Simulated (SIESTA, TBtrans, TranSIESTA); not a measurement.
# 7 atomic layers of ZnSe(001), Se-terminated, between Au(100) leads (relaxed at zero bias, lead layers held): electron transport

Which level of theory is enough for the transmission of 7 atomic layers of ZnSe(001), Se-terminated, between Au(100) leads (relaxed at zero bias, lead layers held)? The current runs along the third cell vector; the first and last atoms are layers of the leads.

Method: PBE, numerical atomic orbitals (DZP), PseudoDojo norm-conserving files converted to PSML; other levels are named step by step, in the first sound run; inputs show where later runs differ, in SIESTA 5.4.2, TranSIESTA 5.4.2 and TBtrans 5.4.2.

This is a report of a sequence of runs, with most program output left out.

## Step 1: The structure

The cell holds 33 atoms: 26 Au, 4 Se and 3 Zn. Its edges and angles: a = 4.170 Å, b = 4.170 Å, c = 36.656 Å, α = 90.0°, β = 90.0°, γ = 90.0°. Regions: left electrode layer, 8 atoms (8 Au); scattering region, 17 atoms (10 Au, 4 Se and 3 Zn); right electrode layer, 8 atoms (8 Au). The structure's axis is c.

## Step 2: Relaxing the channel

Contact distances set the coupling to the leads, so they are relaxed before any transport step; the lead layers are held so that they stay copies of the electrode cell.

RELAX.fdf

```
SystemLabel RELAX
NumberOfAtoms 33
NumberOfSpecies 3
%block ChemicalSpeciesLabel
  1 79 Au
  2 34 Se
  3 30 Zn
%endblock ChemicalSpeciesLabel
LatticeConstant 1.0 Ang
%block LatticeVectors
  4.170000 0.000000 0.000000
  0.000000 4.170000 0.000000
  0.000000 0.000000 36.656435
%endblock LatticeVectors
AtomicCoordinatesFormat Ang
%block AtomicCoordinatesAndAtomicSpecies
  0.000000 0.000000 1.042500 1
  2.085000 2.085000 1.042500 1
  2.085000 0.000000 3.127500 1
  0.000000 2.085000 3.127500 1
  0.000000 0.000000 5.212500 1
  2.085000 2.085000 5.212500 1
  2.085000 0.000000 7.297500 1
  0.000000 2.085000 7.297500 1
  0.000000 0.000000 9.382500 1
  2.085000 2.085000 9.382500 1
  2.085000 0.000000 11.467500 1
  0.000000 2.085000 11.467500 1
  0.000000 0.000000 13.086875 2
  2.085000 0.000000 14.486489 3
  2.085000 2.085000 15.886103 2
  0.000000 2.085000 17.285717 3
  0.000000 0.000000 18.685331 2
  2.085000 0.000000 20.084946 3
  2.085000 2.085000 21.484560 2
  2.085000 0.000000 23.103935 1
  0.000000 2.085000 23.103935 1
  0.000000 0.000000 25.188935 1
  2.085000 2.085000 25.188935 1
  2.085000 0.000000 27.273935 1
  0.000000 2.085000 27.273935 1
  0.000000 0.000000 29.358935 1
  2.085000 2.085000 29.358935 1
  2.085000 0.000000 31.443935 1
  0.000000 2.085000 31.443935 1
  0.000000 0.000000 33.528935 1
  2.085000 2.085000 33.528935 1
  2.085000 0.000000 35.613935 1
  0.000000 2.085000 35.613935 1
%endblock AtomicCoordinatesAndAtomicSpecies
XC.Functional GGA
XC.Authors PBE
PAO.BasisSize DZP
PAO.EnergyShift 0.01 Ry
PAO.SplitNorm 0.15
Mesh.Cutoff 250 Ry
ElectronicTemperature 800 K
Spin non-polarized
MaxSCFIterations 70
SCF.MustConverge true
SCF.DM.Tolerance 0.001
SCF.H.Tolerance 0.01 eV
SCF.Mixer.Method Pulay
SCF.Mixer.Weight 0.05
SCF.Mixer.History 10
WriteMullikenPop 1
%block kgrid.MonkhorstPack
  4 0 0 0.0
  0 4 0 0.0
  0 0 1 0.0
%endblock kgrid.MonkhorstPack
Diag.ParallelOverK true
MD.TypeOfRun Broyden
MD.Steps 16
MD.MaxForceTol 0.08 eV/Ang
MD.MaxDispl 0.15 Ang
Geometry.Must.Converge false
WriteForces true
WriteMDXmol true
%block Geometry.Constraints
  atom [1 -- 8]
  atom [26 -- 33]
%endblock Geometry.Constraints
```

Launch:

```console
$ OMP_NUM_THREADS=1 mpirun -n 4 siesta RELAX.fdf > relax.out
```

It took 6.7 min on 4 MPI ranks of Arm Neoverse V2, shared host; peak memory 1.1 GiB.

Relaxation path:

| step | energy less that of the first step (eV) |
| --- | --- |
| 1 | 0.0000 |
| 2 | -0.2446 |
| 3 | -0.5567 |
| 4 | -0.6005 |
| 5 | -0.6673 |
| 6 | -0.6735 |
| 7 | -0.6829 |
| 8 | -0.6843 |

The atoms that moved most (Å):

| atom | dx | dy | dz | length |
| --- | --- | --- | --- | --- |
| Au20 | 0.000 | 0.000 | 0.230 | 0.230 |
| Au11 | 0.000 | 0.000 | -0.219 | 0.219 |
| Se19 | 0.000 | 0.000 | -0.141 | 0.141 |
| Se13 | 0.000 | 0.000 | 0.139 | 0.139 |
| Zn14 | 0.000 | 0.000 | 0.113 | 0.113 |
| Zn18 | 0.000 | 0.000 | -0.113 | 0.113 |
| Au22 | 0.000 | 0.000 | 0.090 | 0.090 |
| Au21 | 0.000 | 0.000 | 0.079 | 0.079 |

Final coordinates:

```xyz
33
Lattice="4.1700 0.0000 0.0000 0.0000 4.1700 0.0000 0.0000 0.0000 36.6564" Properties=species:S:1:pos:R:3 pbc="T T T"
Au    0.0000    0.0000    1.0425
Au    2.0850    2.0850    1.0425
Au    2.0850    0.0000    3.1275
Au    0.0000    2.0850    3.1275
Au    0.0000    0.0000    5.2125
Au    2.0850    2.0850    5.2125
Au    2.0850    0.0000    7.2975
Au    0.0000    2.0850    7.2975
Au    0.0000    0.0000    9.3218
Au    2.0850    2.0850    9.3039
Au    2.0850    0.0000   11.2482
Au    0.0000    2.0850   11.3905
Se    0.0000    0.0000   13.2258
Zn    2.0850    0.0000   14.6000
Se    2.0850    2.0850   15.9396
Zn    0.0000    2.0850   17.2841
Se    0.0000    0.0000   18.6301
Zn    2.0850    0.0000   19.9718
Se    2.0850    2.0850   21.3433
Au    2.0850    0.0000   23.3335
Au    0.0000    2.0850   23.1828
Au    0.0000    0.0000   25.2794
Au    2.0850    2.0850   25.2655
Au    2.0850    0.0000   27.3158
Au    0.0000    2.0850   27.3167
Au    0.0000    0.0000   29.3589
Au    2.0850    2.0850   29.3589
Au    2.0850    0.0000   31.4439
Au    0.0000    2.0850   31.4439
Au    0.0000    0.0000   33.5289
Au    2.0850    2.0850   33.5289
Au    2.0850    0.0000   35.6139
Au    0.0000    2.0850   35.6139
```

This step gave:

```yaml
free_energy: -135068.9633 eV
fermi_energy: -1.828 eV
orbitals: 623
largest_force_component_on_a_free_atom: 0.07652 eV/Å
geometry_steps: 9
```

The path lists 8 of the run's 9 geometries; the energy of the last one is missing from the table. From the first geometry to the last the energy changes by -0.685 eV.

## Step 3: The electrode

This step: PBE, numerical atomic orbitals (DZP), PseudoDojo norm-conserving files converted to PSML; periodic bulk run (SIESTA 5.4.2).

System of this step: principal layer of the lead. The structure is cubic, space group Fm-3m (No. 225). Conventional cell: a = 4.170 Å, b = 4.170 Å, c = 4.170 Å, α = 90.00°, β = 90.00°, γ = 90.00°. Nearest to Au lie 12 Au at 2.95 Å.

The half-infinite leads enter through self-energies, which come from the Hamiltonian of one bulk principal layer. This run also gives the lead's Fermi level, to which the junction is matched.

ELEC.fdf

```
SystemLabel ELEC
NumberOfAtoms 8
NumberOfSpecies 3
%block ChemicalSpeciesLabel
  1 79 Au
  2 34 Se
  3 30 Zn
%endblock ChemicalSpeciesLabel
LatticeConstant 1.0 Ang
%block LatticeVectors
  4.170000 0.000000 0.000000
  0.000000 4.170000 0.000000
  0.000000 0.000000 8.340000
%endblock LatticeVectors
AtomicCoordinatesFormat Ang
%block AtomicCoordinatesAndAtomicSpecies
  0.000000 0.000000 1.042500 1
  2.085000 2.085000 1.042500 1
  2.085000 0.000000 3.127500 1
  0.000000 2.085000 3.127500 1
  0.000000 0.000000 5.212500 1
  2.085000 2.085000 5.212500 1
  2.085000 0.000000 7.297500 1
  0.000000 2.085000 7.297500 1
%endblock AtomicCoordinatesAndAtomicSpecies
XC.Functional GGA
XC.Authors PBE
PAO.BasisSize DZP
PAO.EnergyShift 0.01 Ry
PAO.SplitNorm 0.15
Mesh.Cutoff 300 Ry
ElectronicTemperature 300 K
Spin non-polarized
MaxSCFIterations 200
SCF.MustConverge true
SCF.DM.Tolerance 0.0001
SCF.H.Tolerance 0.001 eV
SCF.Mixer.Method Pulay
SCF.Mixer.Weight 0.05
SCF.Mixer.History 10
WriteMullikenPop 1
%block kgrid.MonkhorstPack
  6 0 0 0.0
  0 6 0 0.0
  0 0 12 0.0
%endblock kgrid.MonkhorstPack
Diag.ParallelOverK true
TS.HS.Save true
TS.DE.Save true
```

Launch:

```console
$ OMP_NUM_THREADS=1 mpirun -n 4 siesta ELEC.fdf > dzp.lead.out
```

Run time: 18 s. Hardware: 4 MPI ranks; peak memory 0.79 GiB.

This step gave:

| Quantity | Value |
| --- | --- |
| free energy | -32251.8585 eV |
| Fermi energy | -1.556 eV |
| orbitals | 152 |
| largest coupling past the next principal layer | 0 eV |

SIESTA lists orbital radii in bohr. The longest on the lead's atoms, 6.13 bohr, is 3.24 Å, so two such orbitals overlap up to 6.49 Å; the nearest atoms of layers two apart are 10.63 Å apart. The projectors of the pseudopotentials let the Hamiltonian reach a little farther than the overlap.

The open system couples each principal layer to its neighbours alone. The stored Hamiltonian has no element past the next layer.

## Step 4: Self-consistent junction, 0 V

This step: PBE, numerical atomic orbitals (DZP), PseudoDojo norm-conserving files converted to PSML; open system by non-equilibrium Green functions (TranSIESTA 5.4.2).

System of this step: 7 atomic layers of ZnSe(001), Se-terminated, between Au(100) leads as built, then relaxed. The cell holds 33 atoms: 26 Au, 4 Se and 3 Zn. Its edges and angles: a = 4.170 Å, b = 4.170 Å, c = 36.656 Å, α = 90.0°, β = 90.0°, γ = 90.0°. Regions: left electrode layer, 8 atoms (8 Au); scattering region, 17 atoms (10 Au, 4 Se and 3 Zn); right electrode layer, 8 atoms (8 Au). The structure's axis is c.

Now the junction itself. A periodic cycle gives a start, then the density is found from Green functions with open boundaries, summed on a complex contour that starts below the deepest valence shell.

DEV.fdf

```
SystemLabel DEV
NumberOfAtoms 33
NumberOfSpecies 3
%block ChemicalSpeciesLabel
  1 79 Au
  2 34 Se
  3 30 Zn
%endblock ChemicalSpeciesLabel
LatticeConstant 1.0 Ang
%block LatticeVectors
  4.170000 0.000000 0.000000
  0.000000 4.170000 0.000000
  0.000000 0.000000 36.656435
%endblock LatticeVectors
AtomicCoordinatesFormat Ang
%block AtomicCoordinatesAndAtomicSpecies
  0.000000 0.000000 1.042500 1
  2.085000 2.085000 1.042500 1
  2.085000 0.000000 3.127500 1
  0.000000 2.085000 3.127500 1
  0.000000 0.000000 5.212500 1
  2.085000 2.085000 5.212500 1
  2.085000 0.000000 7.297500 1
  0.000000 2.085000 7.297500 1
  0.000000 -0.000000 9.321791 1
  2.085000 2.085000 9.303949 1
  2.085000 -0.000000 11.248186 1
  -0.000000 2.085000 11.390527 1
  0.000000 -0.000000 13.225812 2
  2.085000 -0.000000 14.599966 3
  2.085000 2.085000 15.939594 2
  -0.000000 2.085000 17.284112 3
  -0.000000 0.000000 18.630056 2
  2.085000 0.000000 19.971751 3
  2.085000 2.085000 21.343340 2
  2.085000 0.000000 23.333465 1
  0.000000 2.085000 23.182828 1
  -0.000000 -0.000000 25.279424 1
  2.085000 2.085000 25.265537 1
  2.085000 0.000000 27.315812 1
  0.000000 2.085000 27.316719 1
  0.000000 0.000000 29.358935 1
  2.085000 2.085000 29.358935 1
  2.085000 0.000000 31.443935 1
  0.000000 2.085000 31.443935 1
  0.000000 0.000000 33.528935 1
  2.085000 2.085000 33.528935 1
  2.085000 0.000000 35.613935 1
  0.000000 2.085000 35.613935 1
%endblock AtomicCoordinatesAndAtomicSpecies
XC.Functional GGA
XC.Authors PBE
PAO.BasisSize DZP
PAO.EnergyShift 0.01 Ry
PAO.SplitNorm 0.15
Mesh.Cutoff 300 Ry
ElectronicTemperature 300 K
Spin non-polarized
MaxSCFIterations 200
SCF.MustConverge true
SCF.DM.Tolerance 0.002
SCF.H.Tolerance 0.03 eV
TS.SCF.DM.Tolerance 0.0001
TS.SCF.H.Tolerance 2.205e-04 Ry
SCF.Mixer.Method Pulay
SCF.Mixer.Weight 0.05
SCF.Mixer.History 10
WriteMullikenPop 1
%block kgrid.MonkhorstPack
  6 0 0 0.0
  0 6 0 0.0
  0 0 2 0.0
%endblock kgrid.MonkhorstPack
%block TS.Elecs
  Left
  Right
%endblock TS.Elecs
%block TS.Elec.Left
  HS ELEC.TSHS
  DM-init bulk
  chemical-potential Left
  semi-inf-direction -A3
  electrode-position 1
  bulk true
  Eta 0.0001 eV
  Out-of-core true
  tbt.Out-of-core false
%endblock TS.Elec.Left
%block TS.Elec.Right
  HS ELEC.TSHS
  DM-init bulk
  chemical-potential Right
  semi-inf-direction +A3
  electrode-position end -1
  bulk true
  Eta 0.0001 eV
  Out-of-core true
  tbt.Out-of-core false
%endblock TS.Elec.Right
%block TS.ChemPots
  Left
  Right
%endblock TS.ChemPots
%block TS.ChemPot.Left
  mu V/2
  contour.eq
    begin
      C-Left
      T-Left
    end
%endblock TS.ChemPot.Left
%block TS.Contour.C-Left
  part circle
  from -150.0 eV + V/2 to -10 kT + V/2
  points 40
  method g-legendre
%endblock TS.Contour.C-Left
%block TS.Contour.T-Left
  part tail
  from prev to inf
  points 10
  method g-fermi
%endblock TS.Contour.T-Left
%block TS.ChemPot.Right
  mu -V/2
  contour.eq
    begin
      C-Right
      T-Right
    end
%endblock TS.ChemPot.Right
%block TS.Contour.C-Right
  part circle
  from -150.0 eV - V/2 to -10 kT - V/2
  points 40
  method g-legendre
%endblock TS.Contour.C-Right
%block TS.Contour.T-Right
  part tail
  from prev to inf
  points 10
  method g-fermi
%endblock TS.Contour.T-Right
TS.Elecs.Neglect.Principal true
TS.Contours.Eq.Pole 2.5 eV
%block TS.Contours.nEq
  neq
%endblock TS.Contours.nEq
%block TS.Contour.nEq.neq
  part line
  from -|V|/2 - 5 kT to |V|/2 + 5 kT
  delta 0.02 eV
  method mid-rule
%endblock TS.Contour.nEq.neq
Diag.ParallelOverK true
SaveElectrostaticPotential true
DM.UseSaveDM true
SolutionMethod transiesta
TS.Voltage 0 eV
TS.SCF.dQ.Converge false
TS.Contours.nEq.Eta 0.005 eV
```

Launch:

```console
$ OMP_NUM_THREADS=1 mpirun -n 4 siesta DEV.fdf > dzp.scf0.out
```

The job ended after 7.8 min (4 MPI ranks; peak memory 1.2 GiB).

Numbers from this step:

| Quantity | Value |
| --- | --- |
| orbitals | 623 |
| excess charge of the open region | 0.0459 e |

The open region is not held to a fixed charge; it ends 0.046 electron over neutrality, which can shift levels.

## Step 5: Transmission at zero bias

This step: PBE, numerical atomic orbitals (DZP), PseudoDojo norm-conserving files converted to PSML; open system by non-equilibrium Green functions (TBtrans 5.4.2).

With the Hamiltonian fixed, the transmission follows on an energy grid along the real axis; no further self-consistency is needed.

TBT.fdf

```
TS.Voltage 0 eV
%block TBT.k
  12 0 0 0.0
  0 12 0 0.0
  0 0 1 0.0
%endblock TBT.k
%block TBT.Contour.line
  from -0.62 eV to 0.62 eV
  delta 0.04 eV
  method mid-rule
%endblock TBT.Contour.line
TBT.T.Bulk true
TBT.DOS.Gf true
TBT.T.Eig 0
TBT.Elecs.Eta 0.0001 eV
%include DEV.fdf
```

Launch:

```console
$ OMP_NUM_THREADS=1 mpirun -n 4 tbtrans TBT.fdf > dzp.tbt0.out
```

The job ended after 3.4 min (4 MPI ranks; peak memory 0.21 GiB).

This step gave:

```
transmission at the Fermi level : 0.03695
open channels of the lead       : 1.923
conductance                     : 0.03701 G₀
conductance per area            : 1.65e13 S/m²
```

One spin. Table of transmission by energy, zero at the Fermi level:

energy (eV), transmission and a bar from the least value:
```
   -0.600     0.0696 ###################
   -0.560     0.0877 ##############################
   -0.520     0.0500 ########
   -0.480     0.0547 ###########
   -0.440     0.0441 ####
   -0.400     0.0693 ###################
   -0.360     0.0629 ###############
   -0.320     0.0464 ######
   -0.280     0.0420 ###
   -0.240     0.0399 ##
   -0.200     0.0386 #
   -0.160     0.0377 
   -0.120     0.0370 
   -0.080     0.0370 
   -0.040     0.0370 
    0.000     0.0370 
    0.040     0.0370 
    0.080     0.0371 
    0.120     0.0374 
    0.160     0.0376 
    0.200     0.0380 #
    0.240     0.0384 #
    0.280     0.0388 #
    0.320     0.0394 #
    0.360     0.0400 ##
    0.400     0.0406 ##
    0.440     0.0413 ###
    0.480     0.0420 ###
    0.520     0.0428 ###
    0.560     0.0437 ####
    0.600     0.0447 #####
```

At the mean Fermi level; k in fractions of b1, b2. Transmission by k, the first 40 of 74 rows:

| k1 | k2 | weight | t |
| --- | --- | --- | --- |
| -0.4167 | 0 | 0.01389 | 0.1381 |
| -0.3333 | 0 | 0.01389 | 0.1021 |
| -0.25 | 0 | 0.01389 | 0.1029 |
| -0.1667 | 0 | 0.01389 | 0.09949 |
| -0.08333 | 0 | 0.01389 | 0.1779 |
| 0 | 0 | 0.006944 | 0.4187 |
| 0.5 | 0 | 0.006944 | 0.1553 |
| -0.4167 | 0.08333 | 0.01389 | 0.06425 |
| -0.3333 | 0.08333 | 0.01389 | 0.05054 |
| -0.25 | 0.08333 | 0.01389 | 0.04428 |
| -0.1667 | 0.08333 | 0.01389 | 0.01519 |
| -0.08333 | 0.08333 | 0.01389 | 0.05977 |
| 0 | 0.08333 | 0.01389 | 0.1777 |
| 0.08333 | 0.08333 | 0.01389 | 0.05977 |
| 0.1667 | 0.08333 | 0.01389 | 0.01519 |
| 0.25 | 0.08333 | 0.01389 | 0.04428 |
| 0.3333 | 0.08333 | 0.01389 | 0.05054 |
| 0.4167 | 0.08333 | 0.01389 | 0.06425 |
| 0.5 | 0.08333 | 0.01389 | 0.06716 |
| -0.4167 | 0.1667 | 0.01389 | 0.004867 |
| -0.3333 | 0.1667 | 0.01389 | 0.005048 |
| -0.25 | 0.1667 | 0.01389 | 0.003131 |
| -0.1667 | 0.1667 | 0.01389 | 0.001198 |
| -0.08333 | 0.1667 | 0.01389 | 0.01729 |
| 0 | 0.1667 | 0.01389 | 0.1104 |
| 0.08333 | 0.1667 | 0.01389 | 0.01729 |
| 0.1667 | 0.1667 | 0.01389 | 0.001198 |
| 0.25 | 0.1667 | 0.01389 | 0.003131 |
| 0.3333 | 0.1667 | 0.01389 | 0.005048 |
| 0.4167 | 0.1667 | 0.01389 | 0.004867 |
| 0.5 | 0.1667 | 0.01389 | 0.003623 |
| -0.4167 | 0.25 | 0.01389 | 0.00259 |
| -0.3333 | 0.25 | 0.01389 | 0.001851 |
| -0.25 | 0.25 | 0.01389 | 4.84e-4 |
| -0.1667 | 0.25 | 0.01389 | 0.003303 |
| -0.08333 | 0.25 | 0.01389 | 0.03975 |
| 0 | 0.25 | 0.01389 | 0.09213 |
| 0.08333 | 0.25 | 0.01389 | 0.03975 |
| 0.1667 | 0.25 | 0.01389 | 0.003303 |
| 0.25 | 0.25 | 0.01389 | 4.84e-4 |

Mulliken DOS an atom, one spin over height of the atomic layer and energy from the Fermi level.

Values in states/eV, 22 rows by 12 columns, each cell a mean:
```
0.126 0.118 0.100 0.039 0.031 0.014 0.030 0.038 0.097 0.115 0.119 0.144
0.123 0.116 0.100 0.038 0.031 0.013 0.031 0.037 0.099 0.121 0.123 0.142
0.126 0.117 0.102 0.037 0.031 0.013 0.031 0.036 0.100 0.116 0.120 0.144
0.147 0.126 0.105 0.037 0.031 0.013 0.031 0.035 0.103 0.124 0.143 0.191
0.133 0.121 0.106 0.036 0.032 0.012 0.031 0.035 0.105 0.122 0.136 0.180
0.126 0.119 0.108 0.035 0.032 0.012 0.031 0.034 0.107 0.118 0.123 0.153
0.122 0.117 0.109 0.034 0.032 0.012 0.032 0.033 0.109 0.117 0.117 0.139
0.121 0.116 0.111 0.033 0.032 0.012 0.032 0.033 0.112 0.117 0.116 0.138
0.120 0.116 0.113 0.033 0.033 0.012 0.033 0.032 0.114 0.117 0.115 0.137
0.127 0.120 0.116 0.032 0.033 0.012 0.033 0.032 0.117 0.119 0.115 0.140
0.199 0.174 0.120 0.032 0.034 0.012 0.034 0.032 0.120 0.127 0.126 0.154
0.151 0.139 0.121 0.032 0.035 0.011 0.035 0.031 0.123 0.124 0.128 0.150
0.138 0.131 0.124 0.031 0.035 0.011 0.036 0.031 0.126 0.124 0.131 0.144
0.130 0.126 0.127 0.031 0.036 0.011 0.036 0.031 0.130 0.128 0.135 0.139
0.126 0.124 0.132 0.031 0.038 0.012 0.038 0.031 0.135 0.147 0.145 0.171
0.127 0.141 0.223 0.032 0.043 0.012 0.040 0.031 0.145 0.146 0.138 0.201
0.124 0.142 0.233 0.033 0.045 0.012 0.042 0.032 0.163 0.127 0.115 0.129
0.132 0.195 0.416 0.037 0.052 0.015 0.051 0.036 0.371 0.177 0.144 0.137
0.136 0.195 0.414 0.036 0.055 0.014 0.057 0.038 0.518 0.213 0.136 0.137
0.140 0.195 0.399 0.037 0.068 0.016 0.082 0.044 0.574 0.250 0.146 0.141
0.137 0.174 0.300 0.035 0.075 0.016 0.087 0.039 0.406 0.210 0.140 0.136
0.138 0.178 0.310 0.035 0.076 0.016 0.085 0.038 0.385 0.198 0.134 0.136
```
Columns: height of the atomic layer (Å) from 9.31 to 27.3 (not evenly spaced); rows upwards: energy from the Fermi level (eV) from -0.6 to 0.6.

One spin. Open channels of the lead against energy, zero at the Fermi level:

energy (eV), open channels of the lead and a bar from the least value:
```
   -0.600       1.70 
   -0.560       1.70 
   -0.520       1.76 ######
   -0.480       1.76 ######
   -0.440       1.78 #########
   -0.400       1.78 #########
   -0.360       1.78 #########
   -0.320       1.76 ######
   -0.280       1.81 ############
   -0.240       1.81 ############
   -0.200       1.81 ############
   -0.160       1.81 ############
   -0.120       1.87 ##################
   -0.080       1.92 ########################
   -0.040       1.92 ########################
    0.000       1.92 ########################
    0.040       1.92 ########################
    0.080       1.87 ##################
    0.120       1.87 ##################
    0.160       1.92 ########################
    0.200       1.92 ########################
    0.240       1.92 ########################
    0.280       1.92 ########################
    0.320       1.98 ##############################
    0.360       1.98 ##############################
    0.400       1.98 ##############################
    0.440       1.98 ##############################
    0.480       1.92 ########################
    0.520       1.92 ########################
    0.560       1.98 ##############################
    0.600       1.98 ##############################
```

One spin; device region. Table of density of states, device by energy, zero at the Fermi level; read off at these points:

| energy (eV) | density of states, device (states/eV) |
| --- | --- |
| -0.600 | 2.29 |
| -0.560 | 3.06 |
| -0.520 | 2.19 |
| -0.480 | 3.23 |
| -0.440 | 2.43 |
| -0.400 | 3.18 |
| -0.360 | 2.35 |
| -0.320 | 1.72 |
| -0.280 | 2.07 |
| -0.240 | 2.01 |
| -0.200 | 1.85 |
| -0.160 | 1.72 |
| -0.120 | 1.72 |
| -0.080 | 1.73 |
| -0.040 | 1.76 |
| 0.000 | 1.80 |
| 0.040 | 2.02 |
| 0.080 | 1.59 |
| 0.120 | 1.58 |
| 0.160 | 1.58 |
| 0.200 | 1.58 |
| 0.240 | 1.58 |
| 0.280 | 1.59 |
| 0.320 | 1.66 |
| 0.360 | 1.73 |
| 0.400 | 1.79 |
| 0.440 | 1.84 |
| 0.480 | 1.54 |
| 0.520 | 1.61 |
| 0.560 | 1.58 |
| 0.600 | 1.60 |

The conductance is 0.0370 G0. By hand: With G0 = 2e²/h = 77.48 µS, G = 0.0370 × 77.48 µS = 2.87 µS, a resistance of 349 kΩ a cell. Per area that is a resistance of 0.0606 Ω µm². The largest transmission lies at normal incidence, 0.42.

[end of part 1 of 2]

[Logs are printed without paths, hosts, clocks, repeated set-up lines and the standing remarks that a program may print on its own settings, such as how far it seeks lower states.]

[Hosts, paths, dates, database ids (printed as entryN), source tags and the programs' standing remarks are cut or masked in the printed files.]
